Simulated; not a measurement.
# Y2SOF2 (built on the sites of a database entry of YSF), mode at q = (-0.5, -0.5, 0) of 118.0i cm⁻¹, pattern of space group no. 3: energy from the parent against largest atomic shift, fitted and tested on a withheld row

System: Y2SOF2 (built on the sites of a database entry of YSF), mode at q = (-0.5, -0.5, 0) of 118.0i cm⁻¹, pattern of space group no. 3, 4 Y, 2 O, 2 S and 4 F in the cell. Cell as run: a = 4.901, b = 4.901, c = 7.101 Å, angles 90.0, 90.0, 90.0°, 12 atoms. From the study “Y2SOF2 (built on the sites of a database entry of YSF): a soft mode frozen in”.

Method: DFT PBEsol, scalar-relativistic, plane waves, PAW. Settings shared by all rows: cutoff 420 eV. Each path keeps the symmetry of its pattern, so a lower phase may lie along a pattern not tried. The starting cell was built on a prototype and not taken from a measurement, so the phase need not exist.

Computed values, one withheld:

```csv
largest atomic shift (Å),energy from the parent (meV/atom)
0,0.00
0.04,-0.25
0.08,-0.93
0.14,?
0.22,-1.40
0.32,13.92
```

Q: What energy from the parent should the row at largest atomic shift = 0.14 Å hold? Fit a suitable law to the other rows.

**Law.** Measured from the parent, where it is zero, the energy is expanded in even powers of the amplitude, as for a mode whose two signs are alike. In symbols, E = c2 u² + c4 u⁴ + c6 u⁶, with energy from the parent in meV/atom.

**Fit.** Least squares on 4 rows gives c2 = -161.997, c4 = 2605.88 and c6 = 2965.14.

```csv
largest atomic shift (Å),computed,fit,computed − fit
0.04,-0.25,-0.253,0.003
0.08,-0.93,-0.929,-0.001
0.22,-1.40,-1.400,0.000
0.32,13.92,13.920,0.000
```

The quadratic term is negative, so the parent is unstable along this mode; the fit's minimum lies at u = 0.172 Å, 2.44 meV/atom down.

**Prediction.** At largest atomic shift = 0.14 Å the law predicts -2.152 meV/atom. The computed value is -2.15 meV/atom, within one unit of its last digit of the prediction. The row lies between fitted rows, so this is an interpolation.

Wall times in the study that this comes from, which may hold more runs than are used here (PBEsol, Y2SOF2, cutoff 420 eV), all on 8 threads of Arm Neoverse V2, shared host:

| run | atoms | k-mesh | q-mesh | runs | wall time |
| --- | --- | --- | --- | --- | --- |
| SCF | 6 | 6×6×4 | – | 1 | 1.1 s |
| cell relaxation | 6 | 6×6×4 | – | 2 | 13 to 15 s each |
| cell relaxation | 6 | 8×8×4 | – | 5 | 9.7 s to 1.9 min each |
| DFPT phonons | 6 | 8×8×4 | – | 1 | 64 s |
| DFPT phonons | 6 | 8×8×4 | 2×2×1 | 1 | 74 s |
| SCF | 6 | 8×8×4 | – | 20 | 1.2 to 3 s each |
| DFPT phonons | 6 | 6×6×4 | – | 1 | 59 s |
| cell relaxation | 6 | 6×6×6 | – | 2 | 6.6 to 8 s each |
| DFPT phonons | 6 | 6×6×6 | – | 2 | 2.3 min each |
| SCF | 12 | 6×6×4 | – | 20 | 3.1 to 14 s each |
| cell relaxation | 12 | 6×6×4 | – | 2 | 76 to 80 s each |

[Logs are printed without paths, hosts, clocks, repeated set-up lines and the standing remarks that a program may print on its own settings, such as how far it seeks lower states.]

[Hosts, paths, dates, database ids (printed as entryN), source tags and the programs' standing remarks are cut or masked in the printed files.]
